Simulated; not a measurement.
# H-capped Ge nanowire along [112] (64 atoms): from LDA to hybrid functionals, part 2 of 3

Aim: see how levels and forces of H-capped Ge nanowire along [112] (64 atoms) change from semilocal to hybrid functionals, and at what cost.

Kohn-Sham DFT, PBE, PAW (set soft_2), plane waves.

The cell: 32 Ge and 32 H. Sampling is at Γ alone, for a cell whose periodic width is 14 Å.

So far. Step 3 (Functional HSE06): Forces differ from the reference by 81 meV/Å r.m.s., 23 % of their size; the gap by +0.75 eV. It took 16 min and 19 cycles; the reference's time can't be set against it, since the two runs asked for unlike analyses.

## (4) Functional r2SCAN (500 eV)

The meta-GGA r2SCAN uses the kinetic energy density as well as the density and its gradient. Besides, the cutoff goes from 420 to 500 eV.

This step: Kohn-Sham DFT, r2SCAN, PAW (set soft_2), plane waves.

input.yaml

```yaml
crystal:
  lattice:
    - [20.49969, 0.0, 0.0]
    - [0.0, 19.14331, 0.0]
    - [0.0, 0.0, 13.85921]
  atoms:
    [... the 64 atom lines of step 2 ...]
kpoints:
  mp_grid: { grid: [1, 1, 1] }
hamiltonian:
  xc: r2scan
scf:
  occupations: { method: fixed }
output:
  forces: true
  populations: true
  dos:
    method: { smearing: { sigma: 0.08 } }
    de: 0.1
    projected:
      site_lists:
        Ge: [Ge]
        H: [H]
        wire: [0, 1, 2, 3, 4, 5, 6, 7, 8, 9, 10, 11, 12, 13, 14, 15, 16, 17, 18, 19, 20, 21, 22, 23, 24, 25, 26, 27, 28, 29, 30, 31]
        hydrogen: [32, 33, 34, 35, 36, 37, 38, 39, 40, 41, 42, 43, 44, 45, 46, 47, 48, 49, 50, 51, 52, 53, 54, 55, 56, 57, 58, 59, 60, 61, 62, 63]
  eigenvalues: true
```

Run with:

```console
> dft run input.yaml --threads 4 --pin off --max-ram 15872MiB --backend cpu --events-out ev --progress --plain --runs-dir out
```

Numbers of over 12 decimals in the logs are rounded to 6 here.

The log of the run:

```text
[...]
Crystal: 64 atoms, lattice volume = 5438.796 Å³
Basis set: ecut = 500 eV, 138017 PW (Γ), exchange–correlation on 600×576×432 points (64 copies of the dense FFT grid, shifted against one another)
Bands: 304, of which v1, the nominal top of the filled ones, is band 240 counted from 1 (239 counted from 0)
Symmetry: 1 space group operations
[...]
k-points: 1
[...]
SCF iter   1: F=—  HF=-138195.823613 eV  |F-HF|=—  |Δ(HF+E_count)|=         —  Δρ=2.54e-3  dr2=1.71e-1  dr2_τ=1.70e-1  ethr=1.77e-3  ⟨swp⟩=5.0  Hψ=954  notcnv=0  defer=59
[...]
SCF iter   8: F=—  HF=-138195.538922 eV  |F-HF|=—  |Δ(HF+E_count)|=   1.46e-5  Δρ=2.08e-6  dr2=7.18e-7  dr2_τ=5.15e-9  ethr=8.99e-10  ⟨swp⟩=3.0  Hψ=358  notcnv=0  defer=62
SCF iter   9: F=-138195.538924 eV  HF=-138195.538924 eV  |F-HF|=1.95e-7  |Δ(HF+E_count)|=   1.50e-6  Δρ=8.34e-7  dr2=9.45e-8  dr2_τ=8.40e-10  ethr=2.08e-11  ⟨swp⟩=18.0  Hψ=2057  notcnv=0
SCF 1 converged in 9 iterations: F = -138195.538924 eV  dr2 = 9.45e-8
[...]
SCF converged after 9 iterations
Free energy (F): -138195.538924 eV
[...]
Internal energy: -138195.538924 eV  (E = F + TS)
E sigma→0 (E₀):  -138195.538924 eV
Fermi energy:    -3.484377 eV
[...]
Σ components = -138195.538924   (vs F -138195.538924, Δ=0.00e0)
--- Forces (eV/Å), atoms counted from 1 ---
  atom   1  Ge    -0.31206383     1.01095241    -0.43127281
  atom   2  Ge     0.15159248    -0.04620170    -0.26376695
  atom   3  Ge     0.82486133     0.10765729     0.23912368
  atom   4  Ge     0.51664273     0.53929187    -0.41896995
[...]
atom  64  H     -0.00692538     0.09655019     0.09912486
  max |Σ_I F_I| component: 1.47e-4 eV/Å
--- Band table (eV) ---
[...]
--- Löwdin populations: 64 sites ---
  site symbol       q [e]
     0     Ge     13.8077
     1     Ge     13.9026
     2     Ge     13.9025
[...]
63      H      1.0376
  spilling = 0.004167 (of n_electrons = 480.000000)
```

Elapsed: 3.1 min, on 4 threads of Arm Neoverse V1, shared host; peak memory 12 GiB.

Forces differ from the reference by 104 meV/Å r.m.s., 29 % of their size; the gap by +0.33 eV. It took 3.1 min and 9 cycles; the reference's time can't be set against it, since the two runs asked for unlike analyses.

## (5) Functional LDA

LDA has no gradient correction and tends to overbind.

This step: Kohn-Sham DFT, LDA, PAW (set soft_2), plane waves.

input.yaml, as its differences from that of step 4:

```diff
@@ -10,3 +10,3 @@
 hamiltonian:
-  xc: r2scan
+  xc: lda
 scf:
```

The log of the run:

```text
[...]
Crystal: 64 atoms, lattice volume = 5438.796 Å³
Basis set: ecut = 420 eV, 106333 PW (Γ)
Bands: 304, of which v1, the nominal top of the filled ones, is band 240 counted from 1 (239 counted from 0)
Symmetry: 1 space group operations
[...]
k-points: 1
[...]
SCF iter   1: F=—  HF=-135391.782258 eV  |F-HF|=—  |Δ(HF+E_count)|=         —  Δρ=3.87e-3  dr2=1.09e0  ethr=1.77e-3  ⟨swp⟩=5.0  Hψ=952  notcnv=0  defer=58
[...]
SCF iter   8: F=—  HF=-135391.503256 eV  |F-HF|=—  |Δ(HF+E_count)|=   1.49e-5  Δρ=3.02e-6  dr2=1.37e-6  ethr=1.08e-9  ⟨swp⟩=2.0  Hψ=309  notcnv=0  defer=58
SCF iter   9: F=-135391.503261 eV  HF=-135391.503261 eV  |F-HF|=7.85e-7  |Δ(HF+E_count)|=   4.33e-6  Δρ=9.04e-7  dr2=7.40e-8  ethr=2.08e-11  ⟨swp⟩=16.0  Hψ=1991  notcnv=0
SCF 1 converged in 9 iterations: F = -135391.503261 eV  dr2 = 7.40e-8
[...]
SCF converged after 9 iterations
Free energy (F): -135391.503261 eV
[...]
Internal energy: -135391.503261 eV  (E = F + TS)
E sigma→0 (E₀):  -135391.503261 eV
Fermi energy:    -3.457546 eV
[...]
Σ components = -135391.503261   (vs F -135391.503261, Δ=0.00e0)
--- Forces (eV/Å), atoms counted from 1 ---
  atom   1  Ge    -0.08854665     1.15544088    -0.28293164
  atom   2  Ge     0.40860915     0.09275878    -0.38192607
  atom   3  Ge     1.04735720    -0.02904807     0.36101710
  atom   4  Ge     0.76112282     0.34534581    -0.52602472
[...]
atom  64  H      0.08400093     0.01593210     0.15421021
  max |Σ_I F_I| component: 4.05e-4 eV/Å
--- Band table (eV) ---
[...]
--- Löwdin populations: 64 sites ---
  site symbol       q [e]
     0     Ge     13.8886
     1     Ge     13.9384
     2     Ge     13.9389
[...]
63      H      1.0086
  spilling = 0.003517 (of n_electrons = 480.000000)
```

Elapsed: 62 s, on 4 threads; peak memory 4.3 GiB.

Forces differ from the reference by 118 meV/Å r.m.s., 33 % of their size; the gap by -0.094 eV.

## (6) Functional PBE0

PBE0 mixes in a quarter of exact exchange at all ranges.

This step: Kohn-Sham DFT, PBE0, PAW (set soft_2), plane waves.

input.yaml, as its differences from that of step 5:

```diff
@@ -10,3 +10,3 @@
 hamiltonian:
-  xc: lda
+  xc: pbe0
 scf:
```

The log of the run:

```text
[...]
Crystal: 64 atoms, lattice volume = 5438.796 Å³
Basis set: ecut = 420 eV, 106333 PW (Γ), exchange–correlation on 288×256×192 points (8 copies of the dense FFT grid, shifted against one another)
Bands: 304, of which v1, the nominal top of the filled ones, is band 240 counted from 1 (239 counted from 0)
Symmetry: 1 space group operations
[...]
k-points: 1
[...]
SCF iter   1: F=—  HF=-137939.740394 eV  |F-HF|=—  |Δ(HF+E_count)|=         —  Δρ=8.30e-4  dr2=6.36e-2  ethr=1.77e-3  ⟨swp⟩=15.0  Hψ=1535  notcnv=0
[...]
SCF iter   5: F=-137939.777936 eV  HF=-137939.777875 eV  |F-HF|=6.07e-5  |Δ(HF+E_count)|=   4.77e-5  Δρ=2.67e-5  dr2=6.07e-5  ethr=1.22e-8  ⟨swp⟩=5.0  Hψ=1686  notcnv=0
SCF 1 stopped early in 5 iterations: F = -137939.777936 eV  dr2 = 6.07e-5
[...]
Exchange kernel: α = 0.2500, full range, Wigner–Seitz truncation, v(0) = 10452.3752 eV·Å³, q-mesh 1×1×1, nearest image of the exchange supercell L = 13.86 Å, pair-density grid 90×81×60, without the augmentation charges, whose exchange is taken in its separable form (sized by the pseudopotential files, 144×125×96 at the most)
Frozen-core exchange: fock
SCF iter   1: F=—  HF=-137969.643852 eV  |F-HF|=—  |Δ(HF+E_count)|=         —  Δρ=4.26e-3  dr2=3.31e-1  ethr=1.26e-7  ⟨swp⟩=19.0  Hψ=2091  notcnv=0
[...]
SCF iter   6: F=—  HF=-137969.571833 eV  |F-HF|=—  |Δ(HF+E_count)|=   3.72e-3  Δρ=5.83e-5  dr2=9.73e-5  ethr=6.75e-8  ⟨swp⟩=7.0  Hψ=1159  notcnv=0
SCF iter   7: F=-137969.571799 eV  HF=-137969.571799 eV  |F-HF|=2.21e-7  |Δ(HF+E_count)|=   3.37e-5  Δρ=7.31e-6  dr2=1.73e-5  ethr=1.73e-8  ⟨swp⟩=4.0  Hψ=940  notcnv=0
SCF 2 stopped early in 7 iterations: F = -137969.571799 eV  dr2 = 1.73e-5
[...]
hybrid outer 1: dexx = +2.152e-1 eV, tail = 5.94e-4 eV
[...]
Frozen-core exchange: fock
SCF iter   1: F=—  HF=-137969.578146 eV  |F-HF|=—  |Δ(HF+E_count)|=         —  Δρ=3.07e-5  dr2=3.98e-5  ethr=6.19e-7  ⟨swp⟩=7.0  Hψ=793  notcnv=0
[...]
SCF iter   5: F=—  HF=-137969.578163 eV  |F-HF|=—  |Δ(HF+E_count)|=   7.23e-7  Δρ=8.70e-7  dr2=4.89e-8  ethr=5.64e-12  ⟨swp⟩=15.0  Hψ=1200  notcnv=0
SCF iter   6: F=-137969.578163 eV  HF=-137969.578163 eV  |F-HF|=4.13e-9  |Δ(HF+E_count)|=   1.33e-8  Δρ=1.19e-7  dr2=8.44e-9  ethr=5.64e-12  ⟨swp⟩=4.0  Hψ=868  notcnv=0
SCF 3 converged in 6 iterations: F = -137969.578163 eV  dr2 = 8.44e-9
[...]
Free energy (F): -137969.578164 eV
Frozen-core exchange: fock
[...]
Internal energy: -137969.578164 eV  (E = F + TS)
E sigma→0 (E₀):  -137969.578164 eV
Fermi energy:    -4.037349 eV
[...]
Σ components = -137969.578164   (vs F -137969.578164, Δ=-2.91e-11)
--- Forces (eV/Å), atoms counted from 1 ---
  atom   1  Ge    -0.31857791     1.01975396    -0.44080755
  atom   2  Ge     0.14595978    -0.05350857    -0.27204193
  atom   3  Ge     0.84846810     0.12790453     0.23939044
  atom   4  Ge     0.52758451     0.55842440    -0.42709605
[...]
atom  64  H      0.04470537     0.07118516     0.12834077
  max |Σ_I F_I| component: 1.17e-4 eV/Å
--- Band table (eV) ---
[...]
--- Löwdin populations: 64 sites ---
  site symbol       q [e]
     0     Ge     13.7971
     1     Ge     13.8996
     2     Ge     13.8992
[...]
63      H      1.0431
  spilling = 0.004112 (of n_electrons = 480.000000)
```

The job ended after 14 min (4 threads; peak memory 11 GiB).

Forces differ from the reference by 85 meV/Å r.m.s., 24 % of their size; the gap by +1.4 eV. It took 14 min and 18 cycles; the reference's time can't be set against it, since the two runs asked for unlike analyses.

## (7) Functional PBEsol

PBEsol restores the gradient expansion of exchange for slowly varying densities and usually gives shorter bonds in solids than PBE.

This step: Kohn-Sham DFT, PBEsol, PAW (set soft_2), plane waves.

input.yaml, as its differences from that of step 6:

```diff
@@ -10,3 +10,3 @@
 hamiltonian:
-  xc: pbe0
+  xc: pbesol
 scf:
```

The log of the run:

```text
[...]
Crystal: 64 atoms, lattice volume = 5438.796 Å³
Basis set: ecut = 420 eV, 106333 PW (Γ), exchange–correlation on 288×256×192 points (8 copies of the dense FFT grid, shifted against one another)
Bands: 304, of which v1, the nominal top of the filled ones, is band 240 counted from 1 (239 counted from 0)
Symmetry: 1 space group operations
[...]
k-points: 1
[...]
SCF iter   1: F=—  HF=-136603.764825 eV  |F-HF|=—  |Δ(HF+E_count)|=         —  Δρ=2.02e-3  dr2=3.89e-1  ethr=1.77e-3  ⟨swp⟩=5.0  Hψ=953  notcnv=0  defer=58
[...]
SCF iter   8: F=—  HF=-136603.694803 eV  |F-HF|=—  |Δ(HF+E_count)|=   5.96e-6  Δρ=2.18e-6  dr2=5.75e-7  ethr=1.12e-9  ⟨swp⟩=2.0  Hψ=326  notcnv=0  defer=58
SCF iter   9: F=-136603.694805 eV  HF=-136603.694804 eV  |F-HF|=2.39e-7  |Δ(HF+E_count)|=   1.43e-6  Δρ=9.04e-7  dr2=9.22e-8  ethr=2.08e-11  ⟨swp⟩=19.0  Hψ=1894  notcnv=0
SCF 1 converged in 9 iterations: F = -136603.694805 eV  dr2 = 9.22e-8
[...]
SCF converged after 9 iterations
Free energy (F): -136603.694805 eV
[...]
Internal energy: -136603.694805 eV  (E = F + TS)
E sigma→0 (E₀):  -136603.694805 eV
Fermi energy:    -3.309511 eV
[...]
Σ components = -136603.694805   (vs F -136603.694805, Δ=0.00e0)
--- Forces (eV/Å), atoms counted from 1 ---
  atom   1  Ge    -0.17783557     1.08913756    -0.32867082
  atom   2  Ge     0.31394707     0.05761162    -0.34897428
  atom   3  Ge     0.97669896     0.02001989     0.31837088
  atom   4  Ge     0.67772213     0.42100773    -0.49092513
[...]
atom  64  H      0.15136618     0.00518274     0.18044981
  max |Σ_I F_I| component: 1.06e-4 eV/Å
--- Band table (eV) ---
[...]
--- Löwdin populations: 64 sites ---
  site symbol       q [e]
     0     Ge     13.8590
     1     Ge     13.9275
     2     Ge     13.9274
[...]
63      H      1.0185
  spilling = 0.003711 (of n_electrons = 480.000000)
```

Elapsed: 59 s, on 4 threads; peak memory 4.8 GiB.

Forces differ from the reference by 70 meV/Å r.m.s., 20 % of their size; the gap by -0.032 eV.

## (8) Functional B3LYP

B3LYP mixes in a fifth of exact exchange at all ranges, with LYP correlation.

This step: Kohn-Sham DFT, B3LYP, PAW (set soft_2), plane waves.

input.yaml, as its differences from that of step 7:

```diff
@@ -10,3 +10,3 @@
 hamiltonian:
-  xc: pbesol
+  xc: b3lyp
 scf:
```

The log of the run:

```text
[...]
Crystal: 64 atoms, lattice volume = 5438.796 Å³
Basis set: ecut = 420 eV, 106333 PW (Γ), exchange–correlation on 288×256×192 points (8 copies of the dense FFT grid, shifted against one another)
Bands: 304, of which v1, the nominal top of the filled ones, is band 240 counted from 1 (239 counted from 0)
Symmetry: 1 space group operations
[...]
k-points: 1
[...]
SCF iter   1: F=—  HF=-138202.538382 eV  |F-HF|=—  |Δ(HF+E_count)|=         —  Δρ=2.39e-3  dr2=3.11e-1  ethr=1.77e-3  ⟨swp⟩=18.0  Hψ=1613  notcnv=0
[...]
SCF iter   5: F=-138202.538331 eV  HF=-138202.538060 eV  |F-HF|=2.71e-4  |Δ(HF+E_count)|=   1.83e-3  Δρ=1.03e-4  dr2=4.36e-4  ethr=9.49e-8  ⟨swp⟩=5.0  Hψ=1710  notcnv=0
SCF 1 stopped early in 5 iterations: F = -138202.538331 eV  dr2 = 4.36e-4
[...]
Frozen-core exchange: fock
SCF iter   1: F=—  HF=-138240.900441 eV  |F-HF|=—  |Δ(HF+E_count)|=         —  Δρ=3.46e-3  dr2=2.19e-1  ethr=9.09e-7  ⟨swp⟩=17.0  Hψ=1931  notcnv=0
[...]
SCF iter   7: F=—  HF=-138240.840227 eV  |F-HF|=—  |Δ(HF+E_count)|=   1.68e-3  Δρ=3.65e-5  dr2=4.66e-5  ethr=1.14e-9  ⟨swp⟩=9.0  Hψ=1476  notcnv=0  defer=26
SCF iter   8: F=-138240.840211 eV  HF=-138240.840212 eV  |F-HF|=4.16e-8  |Δ(HF+E_count)|=   1.59e-5  Δρ=6.34e-6  dr2=4.33e-6  ethr=1.14e-9  ⟨swp⟩=6.0  Hψ=1100  notcnv=0
SCF 2 stopped early in 8 iterations: F = -138240.840211 eV  dr2 = 4.33e-6
[...]
hybrid outer 1: dexx = +1.163e-1 eV, tail = 2.73e-4 eV
[...]
Frozen-core exchange: fock
SCF iter   1: F=—  HF=-138240.843779 eV  |F-HF|=—  |Δ(HF+E_count)|=         —  Δρ=1.95e-5  dr2=1.37e-5  ethr=2.85e-7  ⟨swp⟩=7.0  Hψ=782  notcnv=0
[...]
SCF iter   5: F=-138240.843786 eV  HF=-138240.843786 eV  |F-HF|=1.04e-8  |Δ(HF+E_count)|=   1.65e-7  Δρ=4.60e-7  dr2=1.36e-8  ethr=3.19e-12 (applied; sched 2.70e-12)  ⟨swp⟩=8.0  Hψ=1055  notcnv=0  defer=25
SCF 3 converged in 5 iterations: F = -138240.843786 eV  dr2 = 1.36e-8
[...]
Free energy (F): -138240.843786 eV
Frozen-core exchange: fock
[...]
Internal energy: -138240.843786 eV  (E = F + TS)
E sigma→0 (E₀):  -138240.843786 eV
Fermi energy:    -3.858434 eV
[...]
Σ components = -138240.843786   (vs F -138240.843786, Δ=-2.91e-11)
--- Forces (eV/Å), atoms counted from 1 ---
  atom   1  Ge    -0.45956091     0.88720772    -0.48773702
  atom   2  Ge    -0.04148466    -0.14612336    -0.22456909
  atom   3  Ge     0.66107667     0.22324296     0.18879361
  atom   4  Ge     0.36131745     0.66884593    -0.36895225
[...]
atom  64  H      0.06347000     0.09016968     0.13686910
  max |Σ_I F_I| component: 9.58e-5 eV/Å
--- Band table (eV) ---
[...]
--- Löwdin populations: 64 sites ---
  site symbol       q [e]
     0     Ge     13.7834
     1     Ge     13.8866
     2     Ge     13.8870
[...]
63      H      1.0529
  spilling = 0.004115 (of n_electrons = 480.000000)
```

Wall time 15 min (4 threads); peak memory 11 GiB; 57 min of CPU time.

Forces differ from the reference by 104 meV/Å r.m.s., 29 % of their size; the gap by +1.1 eV. It took 15 min and 18 cycles; the reference's time can't be set against it, since the two runs asked for unlike analyses.

## (9) Cost against change

Differences are against the plane-wave reference (Kohn-Sham DFT, PBE, PAW (set soft_2), plane waves), whose r.m.s. force component is 0.355 eV/Å. Times are for 4 threads of Arm Neoverse V1, shared host. The reference's time includes grids, which some other runs skip.

```
                       run  Δ force, r.m.s. (meV/Å)  share of r.m.s. force (%)  Δ gap (eV)  cycles     time  host memory (GiB)
                 reference                        -                          -           -       9     77 s                4.8
          functional HSE06                     80.8                       22.8       0.752      19   16 min                 11
functional r2SCAN (500 eV)                      104                       29.3       0.331       9  3.1 min                 12
            functional LDA                      118                       33.3     -0.0944       9     62 s                4.3
           functional PBE0                     84.5                       23.8        1.43      18   14 min                 11
         functional PBEsol                     70.1                       19.7     -0.0319       9     59 s                4.8
          functional B3LYP                      104                       29.4        1.10      18   15 min                 11
```

[end of part 2 of 3]

[Logs are printed without paths, hosts, clocks, repeated set-up lines and the standing remarks that a program may print on its own settings, such as how far it seeks lower states.]

[Hosts, paths, dates, database ids (printed as entryN), source tags and the programs' standing remarks are cut or masked in the printed files.]
